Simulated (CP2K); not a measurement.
# Near-edge X-ray absorption of trimethylamine by TDDFT, part 2 of 2

Where do the core excitations of trimethylamine lie (N K edge), and which settings decide that?

CP2K 2026.2; core excitations of trimethylamine by linear-response TDDFT with core-valence separation.

So far. Step 4 (GW2X correction, N K edge): Against PBEh(45%) in aug-cc-pVDZ, the leading line moves by +4.83 eV, to 404.21 eV. Step 5 (Another basis, N K edge): Against PBEh(45%) in aug-cc-pVDZ, the leading line moves by +0.72 eV, to 400.10 eV; the strength of N2's goes from 0.0116 to 0.0717, so the two may not be the same state. The next line of N2 over the strength cut lies 0.48 eV higher, against 0.09.

**6. Scalar relativity, N K edge**

Level of this step: core excitations by linear-response TDDFT with core-valence separation, all-electron GAPW, PBEh(45%) (CP2K).

Changed: relativity from none to ZORA.

The input, run.inp:

```
&GLOBAL
  PROJECT mol
  RUN_TYPE ENERGY
  PRINT_LEVEL LOW
  PREFERRED_DIAG_LIBRARY SCALAPACK
&END GLOBAL
&FORCE_EVAL
  &DFT
    BASIS_SET_FILE_NAME EMSL_BASIS_SETS
    POTENTIAL_FILE_NAME POTENTIAL
    AUTO_BASIS RI_XAS MEDIUM
    CHARGE 0
    &MGRID
      CUTOFF 300
      REL_CUTOFF 50
      NGRIDS 5
    &END MGRID
    &QS
      METHOD GAPW
    &END QS
    &POISSON
      PERIODIC NONE
      PSOLVER WAVELET
    &END POISSON
    &SCF
      SCF_GUESS ATOMIC
      EPS_SCF 1.0E-07
      MAX_SCF 60
    &END SCF
    &RELATIVISTIC
      METHOD ZORA
      ZORA_TYPE MP
      TRANSFORMATION ATOM
    &END RELATIVISTIC
    &XC
      &XC_FUNCTIONAL
        &HYB_GGA_XC_PBEH
          _BETA 0.45
        &END HYB_GGA_XC_PBEH
      &END XC_FUNCTIONAL
      &HF
        FRACTION 0.45
        &MEMORY
          MAX_MEMORY 6000
        &END MEMORY
      &END HF
    &END XC
    &XAS_TDP
      &DONOR_STATES
        DEFINE_EXCITED BY_INDEX
        ATOM_LIST 2
        STATE_TYPES 1s
        N_SEARCH 4
        LOCALIZE
      &END DONOR_STATES
      TAMM_DANCOFF T
      N_EXCITED 30
      GRID N 150 200
      &KERNEL
        RI_REGION 3
        &XC_FUNCTIONAL
          &HYB_GGA_XC_PBEH
            _BETA 0.45
          &END HYB_GGA_XC_PBEH
        &END XC_FUNCTIONAL
        &EXACT_EXCHANGE
          FRACTION 0.45
        &END EXACT_EXCHANGE
      &END KERNEL
    &END XAS_TDP
    &LOCALIZE
    &END LOCALIZE
  &END DFT
  &SUBSYS
    &CELL
      ABC 12 12 12
      PERIODIC NONE
    &END CELL
    &TOPOLOGY
      &CENTER_COORDINATES
      &END CENTER_COORDINATES
    &END TOPOLOGY
    &COORD
      C    -0.360299    1.304274    0.304523
      N    -0.147653   -0.131916    0.470340
      C     1.269325   -0.457251    0.317894
      C    -0.949202   -0.882413   -0.494295
      H    -0.060962    1.666709   -0.705483
      H     0.223611    1.857844    1.052341
      H    -1.423005    1.542340    0.449374
      H     1.662544   -0.195228   -0.690926
      H     1.424772   -1.533637    0.473787
      H     1.860803    0.088819    1.065518
      H    -0.682465   -0.644696   -1.549373
      H    -0.803057   -1.960575   -0.341350
      H    -2.014411   -0.654269   -0.352351
    &END COORD
    &KIND C
      BASIS_SET aug-cc-pVDZ
      POTENTIAL ALL
    &END KIND
    &KIND N
      BASIS_SET aug-cc-pVDZ
      POTENTIAL ALL
    &END KIND
    &KIND H
      BASIS_SET aug-cc-pVDZ
      POTENTIAL ALL
    &END KIND
  &END SUBSYS
&END FORCE_EVAL
```

On the command line:

```
$ OMP_NUM_THREADS=4 cp2k.psmp -i run.inp -o run.out
```

Numbers of over 12 decimals in the logs are rounded to 6 here.

The program printed:

```text
 [... SCF ...]
 Total energy:                                              -174.404221
 [...]
  # Start of calculations for donor state of type 1s for atom   2 of kind N
    The following localized MO(s) have been associated with the donor state(s)
    based on the overlap with the components of a minimal STO basis:
                                             Spin   MO index     overlap(sum)
                                                1          1          0.99206
    The next best overlap for spin 1 is 0.00000 for MO with index    1
    Mulliken population analysis retricted to the associated MO(s) yields:
                                                  Spin  MO index     charge
                                                     1         1      0.992
    Calculations done:
    First singlet XAS excitation energy (eV):                399.190013
  !===========================================================================!
  !     End of TDDFPT driven X-rays absorption spectroscopy calculations      !
  !===========================================================================!
 ENERGY| Total FORCE_EVAL ( QS ) energy [hartree]           -174.404221
```

Elapsed: 37 s, on 4 threads of Arm Neoverse V1, shared host; peak memory 1.8 GiB; 1.8 min of CPU time.

Against PBEh(45%) in aug-cc-pVDZ, the leading line moves by +0.55 eV, to 399.93 eV.

**7. Another input, N K edge**

In this try the input is made faulty on purpose, to show what that does.

The input, run.inp:

```
&GLOBAL
  PROJECT mol
  RUN_TYPE ENERGY
  PRINT_LEVEL LOW
  PREFERRED_DIAG_LIBRARY SCALAPACK
&END GLOBAL
&FORCE_EVAL
  &DFT
    BASIS_SET_FILE_NAME EMSL_BASIS_SETS
    POTENTIAL_FILE_NAME POTENTIAL
    AUTO_BASIS RI_XAS MEDIUM
    CHARGE 0
    &MGRID
      CUTOFF 60
      REL_CUTOFF 50
      NGRIDS 5
    &END MGRID
    &QS
      METHOD GAPW
    &END QS
    &POISSON
      PERIODIC NONE
      PSOLVER WAVELET
    &END POISSON
    &SCF
      SCF_GUESS ATOMIC
      EPS_SCF 1.0E-07
      MAX_SCF 60
    &END SCF
    &XC
      &XC_FUNCTIONAL
        &HYB_GGA_XC_PBEH
          _BETA 0.45
        &END HYB_GGA_XC_PBEH
      &END XC_FUNCTIONAL
      &HF
        FRACTION 0.45
        &MEMORY
          MAX_MEMORY 6000
        &END MEMORY
      &END HF
    &END XC
    &XAS_TDP
      &DONOR_STATES
        DEFINE_EXCITED BY_INDEX
        ATOM_LIST 2
        STATE_TYPES 1s
        N_SEARCH 4
        LOCALIZE
      &END DONOR_STATES
      TAMM_DANCOFF T
      N_EXCITED 30
      GRID N 150 200
      &KERNEL
        RI_REGION 3
        &XC_FUNCTIONAL
          &HYB_GGA_XC_PBEH
            _BETA 0.45
          &END HYB_GGA_XC_PBEH
        &END XC_FUNCTIONAL
        &EXACT_EXCHANGE
          FRACTION 0.45
        &END EXACT_EXCHANGE
      &END KERNEL
    &END XAS_TDP
    &LOCALIZE
    &END LOCALIZE
  &END DFT
  &SUBSYS
    &CELL
      ABC 12 12 12
      PERIODIC NONE
    &END CELL
    &TOPOLOGY
      &CENTER_COORDINATES
      &END CENTER_COORDINATES
    &END TOPOLOGY
    &COORD
      C    -0.360299    1.304274    0.304523
      N    -0.147653   -0.131916    0.470340
      C     1.269325   -0.457251    0.317894
      C    -0.949202   -0.882413   -0.494295
      H    -0.060962    1.666709   -0.705483
      H     0.223611    1.857844    1.052341
      H    -1.423005    1.542340    0.449374
      H     1.662544   -0.195228   -0.690926
      H     1.424772   -1.533637    0.473787
      H     1.860803    0.088819    1.065518
      H    -0.682465   -0.644696   -1.549373
      H    -0.803057   -1.960575   -0.341350
      H    -2.014411   -0.654269   -0.352351
    &END COORD
    &KIND C
      BASIS_SET aug-cc-pVDZ
      POTENTIAL ALL
    &END KIND
    &KIND N
      BASIS_SET aug-cc-pVDZ
      POTENTIAL ALL
    &END KIND
    &KIND H
      BASIS_SET aug-cc-pVDZ
      POTENTIAL ALL
    &END KIND
  &END SUBSYS
&END FORCE_EVAL
```

The program printed:

```text
 [... SCF ...]
 Total energy:                                              -175.485840
 [...]
  # Start of calculations for donor state of type 1s for atom   2 of kind N
    The following localized MO(s) have been associated with the donor state(s)
    based on the overlap with the components of a minimal STO basis:
                                             Spin   MO index     overlap(sum)
                                                1          1          0.99135
    The next best overlap for spin 1 is 0.00000 for MO with index    1
    Mulliken population analysis retricted to the associated MO(s) yields:
                                                  Spin  MO index     charge
                                                     1         1      0.991
    Calculations done:
    First singlet XAS excitation energy (eV):                387.663829
  !===========================================================================!
  !     End of TDDFPT driven X-rays absorption spectroscopy calculations      !
  !===========================================================================!
 ENERGY| Total FORCE_EVAL ( QS ) energy [hartree]           -175.485840
```

It took 20 s on 4 threads; peak memory 1.2 GiB; 65 s of CPU time.

The input has a fault: the plane-wave cutoff is far too low. Against PBEh(45%) in aug-cc-pVDZ, the leading line moves by -10.98 eV, to 388.40 eV; the strength of N2's goes from 0.0116 to 0.0096.

```csv
atom,energy (eV),states,"strength, one atom"
N2 (bonded to 3 C),387.66,1,0.0024
,388.40,2,0.0096
,388.50,1,0.0017
,388.93,1,0.0076
```

**8. The N K edge level by level**

```csv
level,exact exchange (%),N2 (eV)
PBEh(45%),45,399.38*
PBEh(45%) + GW2X,45,404.21*
```

Leading lines; a star marks one with a weaker line over the strength cut below it.

**9. Outcome**

- N 1s ionisation energy, PBEh(45%) + GW2X: N2 405.11 eV
- N K edge, leading lines, PBEh(45%) + GW2X: N2 404.21 eV

In words: ZORA raises the N K line by 0.55 eV in this basis. Lines are vertical, at one geometry, with no vibrational structure. GW2X ionisation energies and lines can be off by 1 to 2 eV either way, and a good line position may hide errors that cancel. These values hold no scalar relativity, about 0.2 eV for N 1s. Rydberg lines, and the discretised continuum above threshold, depend on the basis and the box.

[Banner, clock and machine lines of the logs are left out without a mark of their own.]

[Logs are printed without paths, hosts, clocks, repeated set-up lines and the standing remarks that a program may print on its own settings, such as how far it seeks lower states.]

[Hosts, paths, dates, database ids (printed as entryN), source tags and the programs' standing remarks are cut or masked in the printed files.]
